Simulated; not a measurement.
# Ru(0001) + 2 layers Re(0001) / 5.0 Å vacuum / Ru(0001) under bias

Aim: the current through Ru(0001) + 2 layers Re(0001) / 5.0 Å vacuum / Ru(0001) against voltage, with the density solved under bias.

Main program and level: unnamed code; plane-wave DFT, PBE, PAW files; density and current solved under bias between two reservoirs (Landauer), atoms on ideal sites; PAW set soft_1.

## (1) Starting point

The cell holds 26 atoms: 24 Ru and 2 Re. Its edges and angles: a = 2.706 Å, b = 2.706 Å, c = 70.652 Å, α = 90.0°, β = 90.0°, γ = 120.0°. It derives from Ru and Re. Regions: left lead, 14 atoms (12 Ru and 2 Re); right lead, 12 atoms (12 Ru). Vacuum lies along c.

## (2) Under bias

The density is solved on a 8×8 mesh with one point along the slab's normal, since vacuum closes the cell; the transmission takes a finer 18×18 mesh, because tunnelling weighs small parts of the zone. The current is taken at 300 K, and the energy step of 0.036 eV resolves that Fermi function; the density is filled with the wider smearing of 0.1 eV, which the coarser mesh needs. The outer part of each lead acts as a reservoir. Both signs of the bias are run because the two electrodes differ.

Input file input.yaml:

```yaml
crystal:
  lattice:
    - [2.7058, 0.0, 0.0]
    - [-1.3529, 2.3432915376, 0.0]
    - [0.0, 0.0, 70.6523372908]
  atoms:
    - { symbol: Ru, position: [0.3333333333, 0.6666666667, 0.099076694] }
    - { symbol: Ru, position: [0.6666666667, 0.3333333333, 0.1293793008] }
    - { symbol: Ru, position: [0.3333333333, 0.6666666667, 0.1596819077] }
    - { symbol: Ru, position: [0.6666666667, 0.3333333333, 0.1899845145] }
    - { symbol: Ru, position: [0.3333333333, 0.6666666667, 0.2202871214] }
    - { symbol: Ru, position: [0.6666666667, 0.3333333333, 0.2505897282] }
    - { symbol: Ru, position: [0.3333333333, 0.6666666667, 0.2808923351] }
    - { symbol: Ru, position: [0.6666666667, 0.3333333333, 0.3111949419] }
    - { symbol: Ru, position: [0.3333333333, 0.6666666667, 0.3414975488] }
    - { symbol: Ru, position: [0.6666666667, 0.3333333333, 0.3718001556] }
    - { symbol: Ru, position: [0.3333333333, 0.6666666667, 0.4021027625] }
    - { symbol: Ru, position: [0.6666666667, 0.3333333333, 0.4324053693] }
    - { symbol: Re, position: [0.3333333333, 0.6666666667, 0.4639796364] }
    - { symbol: Re, position: [0.6666666667, 0.3333333333, 0.4968255636] }
    - { symbol: Ru, position: [0.6666666667, 0.3333333333, 0.5675946307] }
    - { symbol: Ru, position: [0.3333333333, 0.6666666667, 0.5978972375] }
    - { symbol: Ru, position: [0.6666666667, 0.3333333333, 0.6281998444] }
    - { symbol: Ru, position: [0.3333333333, 0.6666666667, 0.6585024512] }
    - { symbol: Ru, position: [0.6666666667, 0.3333333333, 0.6888050581] }
    - { symbol: Ru, position: [0.3333333333, 0.6666666667, 0.7191076649] }
    - { symbol: Ru, position: [0.6666666667, 0.3333333333, 0.7494102718] }
    - { symbol: Ru, position: [0.3333333333, 0.6666666667, 0.7797128786] }
    - { symbol: Ru, position: [0.6666666667, 0.3333333333, 0.8100154855] }
    - { symbol: Ru, position: [0.3333333333, 0.6666666667, 0.8403180923] }
    - { symbol: Ru, position: [0.6666666667, 0.3333333333, 0.8706206992] }
    - { symbol: Ru, position: [0.3333333333, 0.6666666667, 0.900923306] }
kpoints:
  mp_grid: { grid: [8, 8, 1] }
hamiltonian:
  xc: pbe
  pseudopotentials: { kind: paw, paw: { folder: soft_1 } }
scf:
  occupations: { method: fermi_dirac, width: 0.1 }
  max_iter: 80
output:
  current_voltage:
    leads: [[5, 7], [19, 21]]
    bias: [0.5, -0.5, 1.0, -1.0]
    kmesh: [18, 18]
    de: 0.036
    electrode_ends: [13, 14]
  write_potential: true
  write_density: true
  volumetric_format: npy
  elf: true
```

Started as:

```console
$ dft run input.yaml --threads 4 --pin off --max-ram 15360MiB --backend cpu --events-out ev --progress --plain --runs-dir out
```

Numbers of over 12 decimals in the logs are rounded to 6 here.

The log of the run:

```text
Engine: dft, aarch64-unknown-linux-gnu
Pseudopotentials: kind: paw
Pseudopotential: Ru, paw, valence charge 16, recommended cutoff 420 eV (normal), soft_1/Ru.paw
Pseudopotential: Re, paw, valence charge 15, recommended cutoff 420 eV (normal), soft_1/Re.paw
Functional definition: PBE
  parameter kappa = 0.804
  parameter beta = 0.066725
  exchange = pbe_x(kappa = kappa, mu = beta*pi^2/3)
  correlation = pbe_c(beta = beta)
Crystal: 26 atoms, lattice volume = 447.970 Å³
Basis set: ecut = 420 eV, 8883 PW (Γ)
Bands: 249, of which v1, the nominal top of the filled ones, is band 207 counted from 1 (206 counted from 0)
Symmetry: 6 space group operations
Space group: P3m1 (ITA 156), of the structure as read, at distance tolerance 7.7e-5 Å
k-points: 10 of 64 (time reversal used)
Non-local potential: Ru, projectors of the file, l = 0: 3, l = 1: 2, l = 2: 2, l = 3: 1
Non-local potential: Re, projectors of the file, l = 0: 3, l = 1: 2, l = 2: 2, l = 3: 1
PAW form: soft (Blöchl's): semilocal exchange-correlation on the pseudo side does not see the compensation charge
PAW one-centre angular grid: Ru, 590 points (default); XC on 64 Gauss nodes
PAW one-centre angular grid: Re, 590 points (default); XC on 64 Gauss nodes
Initial wavefunctions: pseudopotential atomic-orbital guess
Functional: x = pbe(κ = 0.804, μ = 0.219515), c = pbe(β = 0.066725)
SCF iter   1: F=—  HF=-162841.510607 eV  |F-HF|=—  |Δ(HF+E_count)|=         —  Δρ=1.11e-1  dr2=4.26e2  ethr=3.10e-3  ⟨swp⟩=6.8  Hψ=9199  notcnv=0  defer=16
preconditioner: auto → LDOS  [metal: Δε(μ)=0.042 eV  Ē_g=5.303 eV  σ=0.100 eV  W_gap=0.10  n_scr=90 (ndim 8)  ℏωp=25.2 eV  f_vac=0.179  D(μ)=18.72/eV (n_scr^D=138)  β→1.0]
SCF iter   2: F=—  HF=-162842.700469 eV  |F-HF|=—  |Δ(HF+E_count)|=    1.19e0  Δρ=1.18e-1  dr2=3.33e2  ethr=3.10e-3  ⟨swp⟩=3.6  Hψ=6754  notcnv=0  defer=21
SCF iter   3: F=—  HF=-162824.403087 eV  |F-HF|=—  |Δ(HF+E_count)|=    1.83e1  Δρ=7.22e-3  dr2=6.79e0  ethr=3.10e-3  ⟨swp⟩=2.6  Hψ=5417  notcnv=0  defer=37
SCF iter   4: F=—  HF=-162824.347015 eV  |F-HF|=—  |Δ(HF+E_count)|=   5.61e-2  Δρ=3.30e-3  dr2=7.10e-1  ethr=1.64e-3  ⟨swp⟩=2.4  Hψ=3786  notcnv=0  defer=32
SCF iter   5: F=—  HF=-162824.319521 eV  |F-HF|=—  |Δ(HF+E_count)|=   2.75e-2  Δρ=1.05e-3  dr2=3.21e-1  ethr=1.72e-4  ⟨swp⟩=2.0  Hψ=2844  notcnv=0  defer=32
SCF iter   6: F=—  HF=-162824.320329 eV  |F-HF|=—  |Δ(HF+E_count)|=   8.08e-4  Δρ=7.49e-4  dr2=5.07e-2  ethr=7.76e-5  ⟨swp⟩=1.8  Hψ=2531  notcnv=0  defer=32
SCF iter   7: F=—  HF=-162824.318436 eV  |F-HF|=—  |Δ(HF+E_count)|=   1.89e-3  Δρ=1.79e-4  dr2=2.39e-3  ethr=1.22e-5  ⟨swp⟩=2.0  Hψ=3505  notcnv=0  defer=32
SCF iter   8: F=—  HF=-162824.318450 eV  |F-HF|=—  |Δ(HF+E_count)|=   1.39e-5  Δρ=8.48e-5  dr2=1.83e-4  ethr=5.77e-7  ⟨swp⟩=2.0  Hψ=3561  notcnv=0  defer=32
SCF iter   9: F=—  HF=-162824.318433 eV  |F-HF|=—  |Δ(HF+E_count)|=   1.69e-5  Δρ=3.64e-5  dr2=7.44e-5  ethr=4.42e-8  ⟨swp⟩=2.0  Hψ=3321  notcnv=0  defer=32
SCF iter  10: F=—  HF=-162824.318983 eV  |F-HF|=—  |Δ(HF+E_count)|=   5.50e-4  Δρ=1.10e-5  dr2=3.07e-6  ethr=1.80e-8  ⟨swp⟩=1.6  Hψ=3031  notcnv=0  defer=32
SCF iter  11: F=—  HF=-162824.318984 eV  |F-HF|=—  |Δ(HF+E_count)|=   2.85e-7  Δρ=5.73e-6  dr2=7.29e-7  ethr=7.41e-10  ⟨swp⟩=2.0  Hψ=3658  notcnv=0  defer=32
SCF iter  12: F=-162824.318984 eV  HF=-162824.318984 eV  |F-HF|=4.98e-8  |Δ(HF+E_count)|=   4.11e-8  Δρ=2.16e-6  dr2=6.88e-8  ethr=2.42e-11  ⟨swp⟩=7.7  Hψ=8586  notcnv=0
SCF 1 converged in 12 iterations: F = -162824.318984 eV  dr2 = 6.88e-8
  greatest PAW one-centre occupation: 1.000 electrons in one spin orbital (limit 2), on the Re atom at site 12 (counted from 0), in its partial waves of l = 0
bias +0 V, iteration  1: dr2 2.65e-1 eV, mean Fermi level 17.5302 eV
bias +0 V, iteration  2: dr2 1.17e-2 eV, mean Fermi level 17.5321 eV
bias +0 V, iteration  3: dr2 1.60e-3 eV, mean Fermi level 17.5322 eV
bias +0 V, iteration  4: dr2 1.95e-4 eV, mean Fermi level 17.5329 eV
bias +0 V, iteration  5: dr2 8.89e-6 eV, mean Fermi level 17.5331 eV
bias +0 V, iteration  6: dr2 9.23e-7 eV, mean Fermi level 17.5331 eV
bias +0 V, iteration  7: dr2 1.66e-7 eV, mean Fermi level 17.5332 eV
bias +0 V, iteration  8: dr2 1.40e-8 eV, mean Fermi level 17.5332 eV
bias +0.5 V, iteration  1: dr2 7.92e2 eV, mean Fermi level 17.5315 eV
bias +0.5 V, iteration  2: dr2 1.67e2 eV, mean Fermi level 17.5230 eV
bias +0.5 V, iteration  3: dr2 1.05e0 eV, mean Fermi level 17.5197 eV
bias +0.5 V, iteration  4: dr2 1.56e-2 eV, mean Fermi level 17.5196 eV
bias +0.5 V, iteration  5: dr2 2.14e-3 eV, mean Fermi level 17.5200 eV
bias +0.5 V, iteration  6: dr2 7.89e-5 eV, mean Fermi level 17.5199 eV
bias +0.5 V, iteration  7: dr2 1.13e-5 eV, mean Fermi level 17.5198 eV
bias +0.5 V, iteration  8: dr2 1.03e-6 eV, mean Fermi level 17.5198 eV
bias +0.5 V, iteration  9: dr2 1.48e-7 eV, mean Fermi level 17.5198 eV
bias +0.5 V, iteration 10: dr2 1.12e-8 eV, mean Fermi level 17.5198 eV
bias -0.5 V, iteration  1: dr2 1.79e0 eV, mean Fermi level 17.5492 eV
bias -0.5 V, iteration  2: dr2 8.98e-2 eV, mean Fermi level 17.5494 eV
bias -0.5 V, iteration  3: dr2 5.42e-3 eV, mean Fermi level 17.5497 eV
bias -0.5 V, iteration  4: dr2 2.56e-4 eV, mean Fermi level 17.5497 eV
bias -0.5 V, iteration  5: dr2 9.32e-5 eV, mean Fermi level 17.5497 eV
bias -0.5 V, iteration  6: dr2 3.53e-6 eV, mean Fermi level 17.5497 eV
[...]
bias -1 V, iteration  3: dr2 5.35e-2 eV, mean Fermi level 17.5740 eV
bias -1 V, iteration  4: dr2 3.73e-3 eV, mean Fermi level 17.5749 eV
bias -1 V, iteration  5: dr2 1.52e-3 eV, mean Fermi level 17.5743 eV
bias -1 V, iteration  6: dr2 2.80e-4 eV, mean Fermi level 17.5741 eV
bias -1 V, iteration  7: dr2 1.08e-5 eV, mean Fermi level 17.5742 eV
bias -1 V, iteration  8: dr2 4.71e-6 eV, mean Fermi level 17.5743 eV
bias -1 V, iteration  9: dr2 4.82e-7 eV, mean Fermi level 17.5743 eV
bias -1 V, iteration 10: dr2 4.17e-8 eV, mean Fermi level 17.5743 eV
transmission: 197 of 1961 steps passed
transmission: 393 of 1961 steps passed
[...]
transmission: 1961 of 1961 steps passed
WARN: The output density's exchange-correlation potential varies sharply where the density is thin. Do not read a vacuum level from v_tot or v_xc, or from such a field of the output density. On a cell that repeats whose density bears no net charge and no dipole along the vacuum's axis use v_es (v_loc + v_h of the components); under efield.dipole_correction with no amplitude use v_es + v_field, which holds any externa [...]
SCF converged after 12 iterations
Free energy (F): -162824.318984 eV
Harris-Foulkes:  -162824.318984 eV  (|F-HF|=4.98e-8)
Internal energy: -162823.531305 eV  (E = F + TS)
E sigma→0 (E₀):  -162823.925144 eV
Entropy (-TS):   -0.787679 eV (-30.295 meV/atom)
Fermi energy:    17.524618 eV
--- Per-component energies (eV) ---
  E_band       = -3884.486943
  E_kinetic    = 12080.625313
  E_local      = -680963.049638  (includes V_loc(G=0)·N_el)
  E_nonlocal   = 10066.230118
  E_hartree    = 333916.827498
  E_xc         = -4788.058400
  E_vxc        = -5732.833264  (∫ρ·V_xc dr)
  E_paw        = -101446.213194  (= ΣΔE_a)
  E_vpaw       = -7169.187911  (= ΣTr[D̂ρ^β])
  E_aug_tail   = 0.015126  (compensation charges beyond the density's cutoff)
  E_ewald      = 268310.091872
  E_smearing   = -0.787679  (= −TS)
  E_closure    = -0.000000  (closes the sum)
  Σ components = -162824.318984   (vs F -162824.318984, Δ=0.00e0)
--- Band table (eV; the first three rows and the last of 10) ---
  k-point 0: bands = [... 203 lower, 16.3351, 16.4278, 16.5036, 16.5036, 16.5257, 16.5257, 16.7601, 16.8225, ... 38 higher]
  k-point 1: bands = [... 203 lower, 16.1154, 16.1621, 16.2169, 16.2520, 16.3476, 16.4187, 16.4392, 16.5292, ... 38 higher]
  k-point 2: bands = [... 203 lower, 16.8094, 16.8344, 16.8958, 16.9115, 16.9382, 17.0235, 17.0441, 17.0749, ... 38 higher]
  k-point 9: bands = [... 203 lower, 18.1846, 18.1869, 18.1995, 18.3727, 18.4410, 18.4463, 18.4749, 18.4820, ... 38 higher]
--- Current–voltage curve ---
  leads      : [5, 7] from 7.00 to 30.55 and [19, 21] from 40.10 to 63.65 Å, reservoirs outside 21.99 and 48.67
  electrodes : end at 35.10 and 40.10 Å
  density    : 418 bands, filled at a thermal energy of 1.000e-1 eV; current at 300 K
  bias (V)   current (A)   every other point   every other energy   edges, levels   drop (V)   electrons moved   misfit (meV)   iterations
        +0      0.0000e0            0.0000e0             0.0000e0        0.0000e0     +0.000            0.00e0           58.0   8
      +0.5     3.4920e-6           3.7412e-6            3.5111e-6       2.2262e-9     +0.464           6.72e-3           59.5   10
      -0.5    -2.6443e-6          -2.7598e-6           -2.6289e-6      3.5328e-10     -0.448          -5.01e-3           67.4   8
        +1     6.9018e-6           6.5075e-6            6.9093e-6       6.2584e-8     +0.928           1.20e-2           51.0   11
        -1    -4.8486e-6          -4.1445e-6           -4.7943e-6       1.8503e-8     -0.898          -1.09e-2           82.0   10
  At 0 V the conductance is 6.2500e-6 S, 9.8573e13 S/m².
```

Wall time 23 min (4 threads of Arm Neoverse V1, shared host); peak memory 4.9 GiB; 74 min of CPU time.

This step gave:

- free energy: -162824.3190 eV
- energy at zero smearing: -162823.9251 eV
- Fermi energy: 17.52 eV
- conductance at 0 V: 9.86e13 S/m²
- conductance at 0 V per cell: 0.08066 G₀
- current at 0.5 V: 3.49e-6 A
- voltage drop at 0.5 V: 0.4641 V
- current at -0.5 V: -2.64e-6 A
- voltage drop at -0.5 V: -0.4480 V
- current at 1 V: 6.90e-6 A
- voltage drop at 1 V: 0.9284 V
- current at -1 V: -4.85e-6 A
- voltage drop at -1 V: -0.8979 V
- cell area: 6.340 Å²
- I/V at the lowest positive bias, per cell: 0.09014 G₀

Cell area 6.340 Å². Table of current through one cell, I by bias:

```tsv
bias (V)	current through one cell, I (μA)
-1.000	-4.85
-0.500	-2.64
0.000	0
0.500	3.49
1.000	6.90
```

Curves for up to five of the biases; the window between the two Fermi levels is ±V/2. Transmission per spin, zone mean against energy, zero at the mean Fermi level; read off at these points:

```tsv
energy (eV)	0 V	0.5 V	-0.5 V	1 V	-1 V
-0.792	-	-	-	0.0549	0.0375
-0.720	-	-	-	0.0485	0.0597
-0.648	-	-	-	0.0934	0.0706
-0.612	-	-	-	0.0944	0.0746
-0.540	-	0.0971	0.0533	0.110	0.0563
-0.468	-	0.100	0.0778	0.0988	0.0627
-0.396	-	0.103	0.0779	0.104	0.0683
-0.360	-	0.124	0.114	0.0949	0.0474
-0.288	0.0830	0.131	0.0950	0.0795	0.0469
-0.252	0.0849	0.129	0.0841	0.0826	0.0635
-0.216	0.0785	0.125	0.0822	0.107	0.0855
-0.144	0.0787	0.112	0.0855	0.118	0.0925
-0.108	0.0869	0.106	0.0631	0.118	0.0691
-0.036	0.0847	0.0976	0.0549	0.124	0.0624
0.000	0.0810	0.0794	0.0599	0.124	0.0720
0.036	0.0774	0.0711	0.0593	0.114	0.0801
0.108	0.0695	0.0662	0.0636	0.0936	0.0539
0.144	0.0637	0.0653	0.0595	0.0868	0.0445
0.216	0.0614	0.0727	0.0693	0.0667	0.0604
0.288	0.0578	0.0694	0.0699	0.0468	0.0543
0.360	-	0.0700	0.0538	0.0539	0.0802
0.396	-	0.0650	0.0427	0.0594	0.0408
0.468	-	0.0708	0.0367	0.0550	0.0484
0.540	-	0.0516	0.0502	0.0474	0.0572
0.612	-	-	-	0.0465	0.0425
0.648	-	-	-	0.0507	0.0539
0.720	-	-	-	0.0507	0.0553
0.792	-	-	-	0.0559	0.0868
```

Table of open channels of the leads at 0 V, zone mean by energy, zero at the Fermi level:

```tsv
energy (eV)	channels left	channels right
-0.288	1.34	1.34
-0.252	1.34	1.34
-0.216	1.38	1.38
-0.180	1.41	1.41
-0.144	1.52	1.49
-0.108	1.49	1.45
-0.072	1.45	1.45
-0.036	1.43	1.43
0.000	1.43	1.41
0.036	1.41	1.41
0.072	1.41	1.41
0.108	1.41	1.41
0.144	1.40	1.40
0.180	1.28	1.28
0.216	1.28	1.30
0.252	1.30	1.30
0.288	1.30	1.27
```

Table of Hartree potential energy less that at 0 V, planar mean by z:

```tsv
z (Å)	0.5 V (eV)	-0.5 V (eV)	1 V (eV)	-1 V (eV)
2.5	0.105	-0.104	0.215	-0.200
5.0	0.218	-0.214	0.440	-0.421
7.5	0.236	-0.233	0.477	-0.458
10.0	0.236	-0.233	0.476	-0.457
12.5	0.233	-0.230	0.471	-0.452
15.0	0.228	-0.226	0.463	-0.446
17.5	0.225	-0.223	0.456	-0.441
20.0	0.221	-0.220	0.446	-0.435
22.5	0.216	-0.215	0.430	-0.428
25.0	0.215	-0.209	0.416	-0.421
27.5	0.214	-0.205	0.411	-0.418
30.0	0.219	-0.203	0.422	-0.418
32.5	0.221	-0.201	0.443	-0.413
35.0	0.234	-0.214	0.468	-0.434
37.5	-0.0121	0.0136	-0.0597	-0.0651
40.0	-0.252	0.249	-0.508	0.496
42.5	-0.250	0.217	-0.489	0.412
45.0	-0.247	0.223	-0.493	0.434
47.5	-0.245	0.229	-0.491	0.462
50.0	-0.247	0.239	-0.493	0.492
52.5	-0.250	0.249	-0.501	0.513
55.0	-0.258	0.260	-0.513	0.532
57.5	-0.260	0.263	-0.517	0.536
60.0	-0.262	0.266	-0.520	0.541
62.5	-0.263	0.267	-0.523	0.542
65.0	-0.262	0.266	-0.519	0.539
67.5	-0.167	0.168	-0.327	0.344
70.0	-0.0476	0.0478	-0.0881	0.103
```

ELF in the ca plane at fractional y = 0.333, with atoms of Ru and Re within 0.2 Å of it. It is the smooth field of the valence electrons, not physical close to the nuclei.

Values, 5 rows by 16 columns, each cell a mean:
```
0.26 0.28 0.50 0.39 0.27 0.28 0.41 0.48 0.32 0.29 0.36 0.61 0.35 0.10 0.04 0.18
0.30 0.29 0.54 0.46 0.30 0.30 0.47 0.53 0.35 0.37 0.40 0.61 0.47 0.08 0.04 0.21
0.27 0.28 0.49 0.39 0.28 0.28 0.41 0.47 0.32 0.30 0.35 0.59 0.34 0.11 0.04 0.18
0.36 0.27 0.29 0.28 0.31 0.30 0.28 0.29 0.28 0.38 0.30 0.32 0.35 0.19 0.06 0.23
0.35 0.27 0.28 0.28 0.31 0.30 0.28 0.29 0.27 0.37 0.30 0.32 0.35 0.19 0.06 0.23
```
Columns run along c (16.0 Å, from fractional 0.33 to 0.56 of the cell), rows up along a (2.7 Å). Atoms in or near the plane, at fractional coordinates: Ru at (0.37, 0.67), Ru at (0.43, 0.67), Re at (0.50, 0.67).

Electrostatic potential energy in the ca plane at fractional y = 0.333, with atoms of Ru and Re within 0.2 Å of it. With pseudopotentials it is smooth inside the atoms' cores, unlike the true potential.

Ten even steps from '0' (-65 eV) to '9' (22 eV), each cell a mean:
```
98899852368988899742479988899863358999999998
99999610038999998510048999999731026899999997
99999500027999998400038999999720026899999996
99999720048999998610158998999741137999999997
88889864579988899854589987789864468999999998
76689988899876689988899875689988889999999999
75679999999865689999999865579998899999999999
86789987889876789987899876689987789999999999
```
Columns run along c (16.0 Å, from fractional 0.33 to 0.56 of the cell; values clipped at the 3rd and 97th percentile), rows up along a (2.7 Å). Atoms in or near the plane, at fractional coordinates: Ru at (0.37, 0.67), Ru at (0.43, 0.67), Re at (0.50, 0.67).

Valence density in the ca plane at fractional y = 0.333, with atoms of Ru and Re within 0.2 Å of it. It is the smooth field of the valence electrons, not physical close to the nuclei.

Ten even steps from '0' (0 e/Å³) to '9' (11 e/Å³), each cell a mean:
```
00000023210000000023200000000012310000000000
00000148620000000158620000000025530000000000
00000169830000000279720000000036641000000001
00000147620000000147510000000025530000000000
00000012100000000012100000000001210000000000
01100000000001100000000001100000000000000000
01100000000011100000000011100000000000000000
01000000000001000000000001000000000000000000
```
Columns run along c (16.0 Å, from fractional 0.33 to 0.56 of the cell), rows up along a (2.7 Å). Atoms in or near the plane, at fractional coordinates: Ru at (0.37, 0.67), Ru at (0.43, 0.67), Re at (0.50, 0.67).

The biased cycles converged, and the potential of a lead differs from one period to the next by at most 82 meV, more than the few hundredths of an eV wanted.

By hand: at 1 V the transmission averages 0.0892 per spin between −V/2 and V/2, so I ≈ G0 T V = 7.748×10⁻⁵ S × 0.0892 × 1 V = 6.9e-6 A, against 6.9e-6 A from the program's sum.

## (3) Differences of the sweep

This step: plane-wave DFT, PBE, PAW files; density and current solved under bias between two reservoirs (Landauer), differences of the sweep; PAW set soft_1.

The dI/dV by differences by bias:

```tsv
bias (V)	dI/dV by differences (G0 a cell)
-0.750	0.0569
-0.250	0.0683
0.250	0.0901
0.750	0.0880
```

Rectification, by row:

```tsv
|V| (V)	I(+V) / |I(-V)|
0.5	1.321
1	1.423
```

## (4) Summary of results

- conductance at 0 V: 9.9e13 S/m²
- current density at -1 V: -7.65e13 A/m²
- current density at -0.5 V: -4.17e13 A/m²
- current density at 0.5 V: 5.51e13 A/m²
- current density at 1 V: 1.09e14 A/m²
- voltage drop at 1 V: 0.928 V

**Reading.** The junction passes 1.1e14 A/m² at 1 V and has a conductance of 9.9e13 S/m² at 0 V. With 0.081 G0 per surface cell the junction lies between tunnelling and contact. 92.8 % of the bias falls between the cuts in the two leads at 1 V, the rest at the reservoirs. From 0.5 to 1 V in size, I/V changes by a factor of 0.99 on the positive branch (near linear) and 0.92 on the negative one (near linear). At ±1 V the current is 1.4 times larger when the lower lead has the higher Fermi level, and the half mesh gives the same sense (1.6). The leads' potential fails to repeat by up to 82 meV, more than the few hundredths of an eV wanted. On every other k-point the current differs by up to 15 % (at -1 V), so the mesh isn't converged. Spin-orbit coupling is left out, which matters for Re. Re(0001) is compressed by 2.0 % in plane to fit Ru(0001), at its own atomic volume.

[Logs are printed without paths, hosts, clocks, repeated set-up lines and the standing remarks that a program may print on its own settings, such as how far it seeks lower states.]

[Hosts, paths, dates, database ids (printed as entryN), source tags and the programs' standing remarks are cut or masked in the printed files.]
